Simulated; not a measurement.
# Simulated STM of Au(110)-(3x1)-Cu surface alloy, part 3 of 3

Aim: Tersoff-Hamann images and vacuum spectra of Au(110)-(3x1)-Cu surface alloy.

Plane-wave DFT, PBE-D3(BJ), built-in PAW (the session's first sound run).

So far, work function, upper face (eV): step 2 (relaxation) 4.79.

**3. Images and spectra (continued)**

Level of this step: plane-wave DFT, PBE-D3(BJ), built-in PAW; Tersoff-Hamann images.

States from 0 to 0.1 eV. Planar mean of the window's density against height over the top atom:

```
height over the top atom (Å)  planar mean of the window's density (e/Å³)
                        1.50                                      4.7e-4
                        1.75                                      2.7e-4
                        2.00                                      1.6e-4
                        2.25                                      8.8e-5
                        2.50                                      4.9e-5
                        2.75                                      2.7e-5
                        3.00                                      1.4e-5
                        3.25                                      7.8e-6
                        3.50                                      4.2e-6
                        3.75                                      2.2e-6
                        4.00                                      1.2e-6
                        4.25                                      6.2e-7
                        4.50                                      3.3e-7
                        4.75                                      1.7e-7
                        5.00                                      9.0e-8
                        5.25                                      4.7e-8
                        5.50                                      2.5e-8
                        5.75                                      1.3e-8
                        6.00                                      6.9e-9
                        6.25                                      3.6e-9
                        6.50                                      1.9e-9
                        6.75                                      1.0e-9
                        7.00                                     5.4e-10
```

Projected DOS per atom over height of the atomic layer and energy from the Fermi level. Layers: Au3 Au3 Au3 Au3 CuAu2 from below.

Values in states/eV, 22 rows by 5 columns, each cell a mean:
```
0.16 0.15 0.21 0.17 0.14
0.10 0.15 0.25 0.17 0.11
0.10 0.12 0.12 0.10 0.11
0.15 0.16 0.15 0.14 0.18
0.18 0.19 0.15 0.18 0.19
0.23 0.23 0.22 0.22 0.23
0.26 0.25 0.20 0.23 0.25
0.34 0.29 0.27 0.28 0.31
0.28 0.24 0.22 0.21 0.25
0.27 0.24 0.26 0.23 0.27
0.29 0.23 0.26 0.22 0.28
0.35 0.26 0.30 0.25 0.40
0.41 0.24 0.35 0.27 0.77
0.95 0.75 1.02 1.26 5.43
3.10 2.56 1.99 1.44 2.26
3.45 2.15 1.45 1.84 2.60
3.32 2.10 2.05 2.21 2.98
2.98 1.61 2.09 1.75 2.07
2.42 1.71 2.08 2.13 2.09
2.71 2.27 2.75 2.16 1.76
1.89 2.19 1.79 2.42 1.47
1.86 2.99 1.92 2.97 1.66
```
Columns: height of the atomic layer (Å) from 8.5 to 14.2 (not evenly spaced); rows upwards: energy from the Fermi level (eV) from -4.97 to 3.92.

Band density in the cb plane at fractional x = 0.000, with atoms of Au and Cu within 0.2 Å of it.

Ten steps, logarithmic in the rise over the least value, from '0' (0.00 × 1e-2 Å⁻³) to '9' (4.32 × 1e-2 Å⁻³), each cell a mean:
```
00012344654212446543213564443100000000000000
00012344553212223333112454332100000000000000
00001233443211222222112333321100000000000000
00001233332111222222112233221000000000000000
00011233332212222222122332211000000000000000
00012334553212323222123443221000000000000000
00012344764212435543125884321000000000000000
00012455765313446553126995421000000000000000
00012344664212335432124774321000000000000000
00012334553212222222123443221000000000000000
00011233332111222222112232211000000000000000
00001233332111222222112233221000000000000000
00011234443211222222112343322100000000000000
00012344553212324433212454432100000000000000
00012344664212446544214565443100000000000000
00012444665212446544214565443100000000000000
00012344653212335433112354432100000000000000
00011234443212222222111333322100000000000000
00001233332212222222111223221100000000000000
00001233333212222222111223221100000000000000
00012334543212222222112343322100000000000000
00012344653212335433112454432100000000000000
00012454665312446644214565443100000000000000
```
Columns run along c (16.0 Å, from fractional 0.24 to 0.93 of the cell), rows up along b (8.7 Å). Atoms in or near the plane, at fractional coordinates: Au at (0.37, 0.00), Au at (0.37, 0.33), Au at (0.37, 0.67), Au at (0.50, 0.00), Au at (0.50, 0.33), Au at (0.50, 0.67), Au at (0.62, 0.00), Au at (0.62, 0.34), Cu at (0.61, 0.67).

Band density in the cb plane at fractional x = 0.000, with atoms of Au and Cu within 0.2 Å of it.

Ten steps, logarithmic in the rise over the least value, from '0' (0.00 Å⁻³) to '9' (0.18 Å⁻³), each cell a mean:
```
00012344654212456543113564442100000000000000
00012333443212333332112343332100000000000000
00001233332111222222112233321100000000000000
00001223322111222221112222221000000000000000
00001233332111222221112222211000000000000000
00012333442212333332112443221000000000000000
00012344654212456543125884321000000000000000
00012444765312456653126995421000000000000000
00012344653212345543124774321000000000000000
00012233442212233322112333221000000000000000
00001233332111222221112222211000000000000000
00001223332111222221112223221000000000000000
00011233332111222222112233322100000000000000
00012333543212334432112353332100000000000000
00012344664212456653114565443100000000000000
00012344664212456643113565443100000000000000
00012343543212344432112344332100000000000000
00011233432211222222111233322100000000000000
00001233332111122221111223221100000000000000
00001233332111122221111223221100000000000000
00011233432211222222111233332100000000000000
00012343553212345443112354332100000000000000
00012344664312456653114565443100000000000000
```
Columns run along c (16.0 Å, from fractional 0.24 to 0.93 of the cell), rows up along b (8.7 Å). Atoms in or near the plane, at fractional coordinates: Au at (0.37, 0.00), Au at (0.37, 0.33), Au at (0.37, 0.67), Au at (0.50, 0.00), Au at (0.50, 0.33), Au at (0.50, 0.67), Au at (0.62, 0.00), Au at (0.62, 0.34), Cu at (0.61, 0.67).

Band density in the cb plane at fractional x = 0.000, with atoms of Au and Cu within 0.2 Å of it.

Values in Å⁻³, 12 rows by 16 columns, each cell a mean:
```
0.00 0.01 0.03 0.05 0.01 0.03 0.05 0.01 0.04 0.03 0.01 0.00 0.00 0.00 0.00 0.00
0.00 0.00 0.01 0.01 0.00 0.01 0.01 0.00 0.01 0.01 0.00 0.00 0.00 0.00 0.00 0.00
0.00 0.00 0.01 0.02 0.00 0.01 0.01 0.01 0.01 0.01 0.00 0.00 0.00 0.00 0.00 0.00
0.00 0.01 0.03 0.06 0.01 0.05 0.07 0.01 0.29 0.06 0.00 0.00 0.00 0.00 0.00 0.00
0.00 0.01 0.03 0.05 0.01 0.04 0.05 0.01 0.16 0.04 0.00 0.00 0.00 0.00 0.00 0.00
0.00 0.00 0.01 0.01 0.00 0.01 0.01 0.01 0.01 0.01 0.00 0.00 0.00 0.00 0.00 0.00
0.00 0.00 0.01 0.02 0.00 0.01 0.01 0.00 0.01 0.02 0.01 0.00 0.00 0.00 0.00 0.00
0.00 0.01 0.03 0.06 0.01 0.04 0.06 0.01 0.05 0.04 0.01 0.00 0.00 0.00 0.00 0.00
0.00 0.01 0.03 0.05 0.01 0.04 0.04 0.01 0.03 0.03 0.01 0.00 0.00 0.00 0.00 0.00
0.00 0.00 0.01 0.01 0.00 0.01 0.01 0.00 0.01 0.01 0.00 0.00 0.00 0.00 0.00 0.00
0.00 0.00 0.02 0.02 0.00 0.01 0.01 0.00 0.01 0.02 0.01 0.00 0.00 0.00 0.00 0.00
0.00 0.01 0.03 0.06 0.01 0.05 0.06 0.01 0.05 0.04 0.01 0.00 0.00 0.00 0.00 0.00
```
Columns run along c (16.0 Å, from fractional 0.24 to 0.93 of the cell), rows up along b (8.7 Å). Atoms in or near the plane, at fractional coordinates: Au at (0.37, 0.00), Au at (0.37, 0.33), Au at (0.37, 0.67), Au at (0.50, 0.00), Au at (0.50, 0.33), Au at (0.50, 0.67), Au at (0.62, 0.00), Au at (0.62, 0.34), Cu at (0.61, 0.67).

By hand: a state at energy E under a flat barrier decays with κ = 0.512 √(barrier in eV) Å⁻¹. For the window at +0.1 V the mean barrier is 4.80 − (+0.05) = 4.75 eV, so κ = 1.12 Å⁻¹ for states at the zone centre; the fit gives 1.27 Å⁻¹. It is larger, as for states with momentum along the surface, which decay faster.

Over the biases and setpoints the corrugation runs from 0.44 to 0.70 Å.

**4. The same run with other settings**

A run with a changed input: it repeats the earlier run that gave the images with kpoints.mp_grid.grid from [14, 8, 1] to [4, 2, 1]; its output block differs too.

File input.yaml:

```yaml
crystal:
  lattice:
    - [4.08, 0.0, 0.0]
    - [0.0, 8.6549870017, 0.0]
    - [0.0, 0.0, 23.0699913345]
  atoms:
    - { symbol: Au, position: [0.0, 1.7e-09, 0.3684440049] }
    - { symbol: Au, position: [0.0, 0.3333333317, 0.3684440049] }
    - { symbol: Au, position: [0.0, 0.6666666667, 0.3684440049] }
    - { symbol: Au, position: [0.5, 0.1666666667, 0.4309710259] }
    - { symbol: Au, position: [0.5, 0.5000000017, 0.4309710259] }
    - { symbol: Au, position: [0.5, 0.8333333317, 0.4309710259] }
    - { symbol: Au, position: [0.0, -0.0002366218, 0.4951927017] }
    - { symbol: Au, position: [0.0, 0.3335699552, 0.4951927017] }
    - { symbol: Au, position: [0.0, 0.6666666667, 0.4950549349] }
    - { symbol: Au, position: [0.5, 0.1666666667, 0.5627429923] }
    - { symbol: Au, position: [0.5, 0.5043538882, 0.5650390067] }
    - { symbol: Au, position: [0.5, 0.8289794451, 0.5650390067] }
    - { symbol: Au, position: [0.0, -0.0043820952, 0.6192067327] }
    - { symbol: Au, position: [0.0, 0.3377154286, 0.6192067327] }
    - { symbol: Cu, position: [0.0, 0.6666666667, 0.6083900274] }
kpoints:
  mp_grid: { grid: [4, 2, 1] }
hamiltonian:
  xc: pbe
  dispersion: d3bj
scf:
  occupations: { method: fermi_dirac, width: 0.05 }
  convergence: { dr2_threshold: 1.0e-09 }
  n_extra_bands: 30
efield:
  axis: 3
  dipole_correction: true
  ramp_position: 0.97
  ramp_width: 0.06
output:
  band_densities: [{ e_range: [-0.5, 0] }, { e_range: [0, 0.5] }]
  write_potential: true
  write_density: true
  volumetric_format: npy
```

Started as:

```sh
dft run input.yaml --threads 4 --pin off --max-ram 12288MiB --backend cpu --events-out ev --progress --plain --runs-dir out
```

Numbers of over 12 decimals in the logs are rounded to 6 here.

What it wrote:

```text
[...]
Crystal: 15 atoms, lattice volume = 814.656 Å³
Basis set: ecut = 420 eV, 15869 PW (Γ)
Bands: 173, of which v1, the nominal top of the filled ones, is band 143 counted from 1 (142 counted from 0)
Symmetry: 4 space group operations
[...]
k-points: 6 of 8
[...]
SCF iter   1: F=—  HF=-190718.111834 eV  |F-HF|=—  |Δ(HF+E_count)|=         —  Δρ=2.80e-3  dr2=3.18e-1  ethr=1.77e-3  p=0.021 e·Å  D=4.66e-3 V/Å  ΔV_dip=-0.11 eV  dr2_dipole=1.06e-3  V_vac-E_F(+/−)=4.45/4.56 eV  ⟨swp⟩=7.0  Hψ=4166  notcnv=0  defer=65
[...]
SCF iter  11: F=-190718.117250 eV  HF=-190718.117250 eV  |F-HF|=1.75e-9  |Δ(HF+E_count)|=   1.94e-8  Δρ=2.44e-7  dr2=4.15e-10  ethr=1.00e-12  p=0.030 e·Å  D=6.70e-3 V/Å  ΔV_dip=-0.15 eV  dr2_dipole=1.97e-11  V_vac-E_F(+/−)=4.80/4.95 eV  ⟨swp⟩=44.3  Hψ=4877  notcnv=0
SCF 1 converged in 11 iterations: F = -190718.117250 eV  dr2 = 4.15e-10
[...]
SCF converged after 11 iterations
Free energy (F): -190718.117250 eV
[...]
Internal energy: -190718.079442 eV  (E = F + TS)
E sigma→0 (E₀):  -190718.098346 eV
Entropy (-TS):   -0.037807 eV (-2.520 meV/atom)
Fermi energy:    2.887246 eV
Dipole field:    D = 0.006694 V/Å  (p = 0.030136 e·Å, saw-weighted, corrected)
Work function:   Φ+ = 4.7988 eV   Φ− = 4.9533 eV
[...]
--- Band table (eV; the first three rows and the last of 6) ---
  k-point 0: bands = [... 139 lower, 1.2509, 1.4951, 1.5966, 2.7524, 2.8109, 3.3898, 5.3616, 5.4694, ... 26 higher]
  k-point 1: bands = [... 139 lower, 1.7777, 1.9003, 2.8801, 2.8931, 3.3578, 3.7288, 3.9712, 4.1098, ... 26 higher]
  k-point 2: bands = [... 139 lower, 1.6710, 1.6913, 1.7868, 2.4514, 3.7433, 3.8040, 3.9976, 4.5717, ... 26 higher]
  k-point 5: bands = [... 139 lower, 1.9714, 2.0402, 2.5672, 2.5809, 3.2781, 3.5064, 3.8604, 3.9996, ... 26 higher]
--- Band densities, each state counted as filled ---
  window                                       electrons  max residual (eV)  cut levels
  e_range: [-0.5, 0]                            2.250000             1.4e-6           0
  e_range: [0, 0.5]                             2.500000             1.9e-5           0
```

It took 19 s on 4 threads of Intel Xeon Platinum 8375C at 2.90GHz (Ice Lake), shared host; peak memory 2.6 GiB; 70 s of CPU time.

```
                                      quantity  this run  earlier run  difference
                work function, upper face (eV)     4.799        4.797      0.0018
                work function, lower face (eV)     4.953        4.956     -0.0032
                 dipole along the normal (e·Å)   0.03014      0.03112     -9.8e-4
                decay constant at -0.5 V (Å⁻¹)     1.262        1.267     -0.0055
corrugation at -0.5 V, setpoint from 3.5 Å (Å)    0.2958       0.5244       -0.23
                decay constant at +0.5 V (Å⁻¹)     1.355        1.235        0.12
corrugation at +0.5 V, setpoint from 3.5 Å (Å)     1.243       0.6983        0.54
```

What moves beyond 0.01 in its unit (for the dipole 0.5 % and 5e-5 e·Å, for corrugations under 0.1 Å a tenth of their size): corrugation at +0.5 V, setpoint from 3.5 Å (+0.545 Å), corrugation at -0.5 V, setpoint from 3.5 Å (-0.229 Å), decay constant at +0.5 V (+0.12 Å⁻¹) and dipole along the normal (-0.000981 e·Å).

The change shows in the results, which are not taken further.

**5. A changed input: accuracy = "high"**

Another changed input: it repeats the earlier run that gave the images with accuracy to high; its output block differs too.

input.yaml, as its differences from that of step 4:

```diff
@@ -22,3 +22,3 @@
 kpoints:
-  mp_grid: { grid: [4, 2, 1] }
+  mp_grid: { grid: [14, 8, 1] }
 hamiltonian:
@@ -40 +40,2 @@
   volumetric_format: npy
+accuracy: high
```

What it wrote:

```text
[...]
Crystal: 15 atoms, lattice volume = 814.656 Å³
Basis set: ecut = 420 eV, 15869 PW (Γ)
Bands: 173, of which v1, the nominal top of the filled ones, is band 143 counted from 1 (142 counted from 0)
Symmetry: 4 space group operations
[...]
k-points: 40 of 112
[...]
SCF iter   1: F=—  HF=-190718.148628 eV  |F-HF|=—  |Δ(HF+E_count)|=         —  Δρ=2.03e-3  dr2=2.15e-1  ethr=1.77e-3  p=0.021 e·Å  D=4.66e-3 V/Å  ΔV_dip=-0.11 eV  dr2_dipole=2.19e-3  V_vac-E_F(+/−)=4.54/4.65 eV  ⟨swp⟩=7.2  Hψ=27948  notcnv=0  defer=453
[...]
SCF iter  11: F=-190718.169029 eV  HF=-190718.169029 eV  |F-HF|=1.16e-10  |Δ(HF+E_count)|=   1.02e-9  Δρ=1.33e-7  dr2=1.47e-10  ethr=1.00e-12  p=0.031 e·Å  D=6.92e-3 V/Å  ΔV_dip=-0.16 eV  dr2_dipole=2.15e-12  V_vac-E_F(+/−)=4.80/4.96 eV  ⟨swp⟩=3.3  Hψ=19483  notcnv=0
SCF 1 converged in 11 iterations: F = -190718.169029 eV  dr2 = 1.47e-10
[...]
SCF converged after 11 iterations
Free energy (F): -190718.169029 eV
[...]
Internal energy: -190718.129677 eV  (E = F + TS)
E sigma→0 (E₀):  -190718.149353 eV
Entropy (-TS):   -0.039352 eV (-2.623 meV/atom)
Fermi energy:    2.866627 eV
Dipole field:    D = 0.006915 V/Å  (p = 0.031133 e·Å, saw-weighted, corrected)
Work function:   Φ+ = 4.7970 eV   Φ− = 4.9565 eV
[...]
--- Band table (eV; the first three rows and the last of 40) ---
  k-point 0: bands = [... 139 lower, 1.2900, 1.5320, 1.6138, 2.7791, 2.8372, 3.4115, 5.3959, 5.4916, ... 26 higher]
  k-point 1: bands = [... 139 lower, 1.4425, 1.5212, 1.6343, 2.4761, 3.2296, 3.4645, 5.0926, 5.3347, ... 26 higher]
  k-point 2: bands = [... 139 lower, 1.6542, 1.7461, 1.9454, 2.2295, 3.5501, 3.7935, 4.4821, 4.7419, ... 26 higher]
  k-point 39: bands = [... 139 lower, 2.0098, 2.0767, 2.5978, 2.6132, 3.3221, 3.5476, 3.8850, 4.0233, ... 26 higher]
--- Band densities, each state counted as filled ---
  window                                       electrons  max residual (eV)  cut levels
  e_range: [-0.5, 0]                            1.821429             9.7e-7           0
  e_range: [0, 0.5]                             2.678571             6.9e-6           0
```

Wall time 2.8 min (4 threads); peak memory 6.8 GiB.

This step gave:

- energy at zero smearing: -190718.1494 eV
- work function, lower face: 4.957 eV
- dipole along the normal: 0.03113 e·Å

Tip height over the top atom over a1 and a2. Constant current at the density 1.355e-05 e/Å^3, sample bias -0.5 V.

Values in Å, 22 rows by 16 columns, each cell a mean:
```
3.68 3.67 3.65 3.62 3.58 3.54 3.50 3.46 3.45 3.46 3.50 3.54 3.58 3.62 3.65 3.67
3.64 3.63 3.61 3.58 3.54 3.50 3.45 3.42 3.41 3.42 3.45 3.50 3.54 3.58 3.61 3.63
3.57 3.56 3.54 3.52 3.48 3.43 3.39 3.36 3.35 3.36 3.39 3.43 3.48 3.52 3.54 3.56
3.50 3.49 3.47 3.44 3.41 3.36 3.32 3.30 3.28 3.30 3.32 3.36 3.41 3.44 3.47 3.49
3.43 3.43 3.41 3.38 3.34 3.30 3.27 3.24 3.23 3.24 3.27 3.30 3.34 3.38 3.41 3.43
3.39 3.38 3.36 3.34 3.30 3.26 3.23 3.20 3.19 3.20 3.23 3.26 3.30 3.34 3.36 3.38
3.37 3.36 3.34 3.32 3.28 3.25 3.21 3.19 3.18 3.19 3.21 3.25 3.28 3.32 3.34 3.36
3.37 3.36 3.35 3.32 3.29 3.25 3.21 3.19 3.18 3.19 3.21 3.25 3.29 3.32 3.35 3.36
3.39 3.39 3.37 3.34 3.31 3.27 3.23 3.21 3.20 3.21 3.23 3.27 3.31 3.34 3.37 3.39
3.44 3.44 3.42 3.39 3.35 3.31 3.28 3.25 3.24 3.25 3.28 3.31 3.35 3.39 3.42 3.44
3.51 3.51 3.49 3.46 3.42 3.38 3.34 3.31 3.30 3.31 3.34 3.38 3.42 3.46 3.49 3.51
3.59 3.59 3.57 3.54 3.50 3.45 3.41 3.38 3.37 3.38 3.41 3.45 3.50 3.54 3.57 3.59
3.65 3.64 3.63 3.60 3.56 3.51 3.47 3.44 3.42 3.44 3.47 3.51 3.56 3.60 3.63 3.64
3.69 3.68 3.66 3.63 3.59 3.55 3.50 3.47 3.46 3.47 3.50 3.55 3.59 3.63 3.66 3.68
3.70 3.69 3.67 3.64 3.60 3.56 3.51 3.48 3.47 3.48 3.51 3.56 3.60 3.64 3.67 3.69
3.69 3.68 3.66 3.63 3.59 3.54 3.50 3.47 3.45 3.47 3.50 3.54 3.59 3.63 3.66 3.68
3.67 3.66 3.64 3.61 3.57 3.52 3.48 3.44 3.43 3.44 3.48 3.52 3.57 3.61 3.64 3.66
3.65 3.64 3.62 3.59 3.55 3.50 3.46 3.43 3.42 3.43 3.46 3.50 3.55 3.59 3.62 3.64
3.65 3.65 3.63 3.59 3.55 3.51 3.46 3.43 3.42 3.43 3.46 3.51 3.55 3.59 3.63 3.65
3.67 3.66 3.64 3.61 3.57 3.53 3.48 3.45 3.44 3.45 3.48 3.53 3.57 3.61 3.64 3.66
3.69 3.69 3.66 3.63 3.59 3.55 3.50 3.47 3.46 3.47 3.50 3.55 3.59 3.63 3.66 3.69
3.70 3.69 3.67 3.64 3.60 3.56 3.51 3.48 3.47 3.48 3.51 3.56 3.60 3.64 3.67 3.69
```
Columns: a1 from 0 to 0.938; rows upwards: a2 from 0 to 0.958.

Tip height over the top atom over a1 and a2. Constant current at the density 1.742e-05 e/Å^3, sample bias +0.5 V.

Ten even steps from '_' (3.04 Å) to '@' (3.74 Å):
```
@@@@@@%%####**++++++**####%%@@@@
%%%%%%####**++++==++++**####%%%%
######****++==------==++****####
****++++====--::::::--====++++**
++++====--::::......::::--====++
==------::....______....::------
------::::..__________..::::----
----::::....__________....::::--
------::::..__________..::::----
==------::....______....::------
++++====--::::......::::--====++
****++++====--::::::--====++++**
######****++==------==++****####
%%%%%%####**++++==++++**####%%%%
@@@@@@%%####**++++++**####%%@@@@
@@@@@@%%%%##****++****##%%%%@@@@
@@@@@@@@%%##**********##%%@@@@@@
@@@@@@%%%%##****++****##%%%%@@@@
@@@@@@%%%%##**++++++**##%%%%@@@@
@@@@@@%%%%##**++++++**##%%%%@@@@
@@@@@@%%%%##**++++++**##%%%%@@@@
@@@@@@%%%%##****++****##%%%%@@@@
@@@@@@@@%%##**********##%%@@@@@@
@@@@@@%%%%##****++****##%%%%@@@@
```
Columns: a1 from 0 to 0.938; rows upwards: a2 from 0 to 0.958.

```csv
quantity,this run,earlier run,difference
"work function, upper face (eV)",4.797,4.797,-3.4e-5
"work function, lower face (eV)",4.957,4.956,5.1e-5
dipole along the normal (e·Å),0.03113,0.03112,1.6e-5
decay constant at -0.5 V (Å⁻¹),1.267,1.267,3.1e-4
"corrugation at -0.5 V, setpoint from 3.5 Å (Å)",0.5245,0.5244,1.1e-4
decay constant at +0.5 V (Å⁻¹),1.235,1.235,3.4e-4
"corrugation at +0.5 V, setpoint from 3.5 Å (Å)",0.6986,0.6983,2.5e-4
```

Nothing in the table moves by 0.01 in its unit (for the dipole 0.5 % and 5e-5 e·Å).

**6. Outcome**

```yaml
work_function: 4.80 eV
filled_states_sample_bias_minus_0p1_v_setpoint_the_mean_density_at_3p5_a: corrugation 0.60 Å, highest over Au
filled_states_sample_bias_minus_0p5_v_setpoint_the_mean_density_at_3p5_a: corrugation 0.52 Å, highest over Au
filled_states_sample_bias_minus_1_v_setpoint_the_mean_density_at_3p5_a: corrugation 0.44 Å, highest over Au
empty_states_sample_bias_plus_0p1_v_setpoint_the_mean_density_at_3p5_a: corrugation 0.53 Å, highest over Au
empty_states_sample_bias_plus_0p5_v_setpoint_the_mean_density_at_3p5_a: corrugation 0.70 Å, highest over Au
empty_states_sample_bias_plus_1_v_setpoint_the_mean_density_at_3p5_a: corrugation 0.54 Å, highest over Au
```

What this shows: The bright spots lie over Au in the filled states and over Au in the empty states, with corrugations from 0.44 to 0.70 Å. Between 3 and 5 Å the density falls as exp(−2κz) with κ from 1.06 to 1.27 Å⁻¹, so the current drops by a factor of 8.3 to 13 per ångström. Windows of 0.1 eV or less hold few states of the mesh, so their images are sensitive to sampling. The Tersoff-Hamann model takes an s-wave tip and leaves out forces between tip and sample. The in-plane cell was held at the value typed in, not relaxed. Spin-orbit coupling is left out, which matters for the bands of elements this heavy.

[Logs are printed without paths, hosts, clocks, repeated set-up lines and the standing remarks that a program may print on its own settings, such as how far it seeks lower states.]

[Hosts, paths, dates, database ids (printed as entryN), source tags and the programs' standing remarks are cut or masked in the printed files.]
